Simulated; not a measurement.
Consider TaSe2 (1T sheet).

The cell holds 3 atoms: 1 Ta and 2 Se. Cell: a = 3.530 Å, b = 3.530 Å, c = 29.947 Å, α = 90.0°, β = 90.0°, γ = 120.0°. Vacuum lies along c.

```
Ta Se
1.0
     0.00000    2.49597    2.49597
     2.49597   -2.49597    0.00000
    17.28985   17.28985  -17.28985
Ta Se
1 2
Direct
  0.00000 0.00000 0.31845
  0.33333 0.66667 0.37290
  0.66667 0.33333 0.26401
```

The structure was relaxed with PBE. The structure was generated from a model, not taken from a measurement. The runs that relaxed it are not among those shown. The program's search for lower electronic states was switched off, so nothing shows that the state found is the lowest. Spin-orbit coupling is left out unless a run names it. PAW set soft_2, made with PBE.

A constrained-RPA run (non-magnetic PBE; Ta t2g, bands v1 to c2, 6×6×1 mesh, medium accuracy) builds 3 functions on bands 3.5 eV wide, with 1.0 electrons in the window. The bare on-site interaction is 8.8 eV and the bare J 0.30 eV.

What U and J survive the screening?

On the Ta t2g shell, U = 1.57 eV (18 % of the bare value), U′ = 1.12 eV, J = 0.21 eV.

The parent state is non-magnetic and the interaction static (zero frequency); U depends on the window and the orbitals, so it belongs to this model alone. Spin-orbit coupling, which is strong for atoms this heavy, is left out.

The run (SCF and constrained RPA, PBE, TaSe2, 3 atoms, k-mesh 9×9×1, cutoff 420 eV, screening k-mesh 6×6×1) took 89 s on 8 threads of Arm Neoverse V2, shared host.

[Paths, hosts, dates, memory and timing lines, banners, echoed tables and standing remarks are left out of the program output.]

[Logs are printed without paths, hosts, clocks, repeated set-up lines and the standing remarks that a program may print on its own settings, such as how far it seeks lower states.]

[Runs of the session that timed out or met a known fault of the program may be left out.]

[Hosts, paths, dates, database ids (printed as entryN), source tags and the programs' standing remarks are cut or masked in the printed files.]
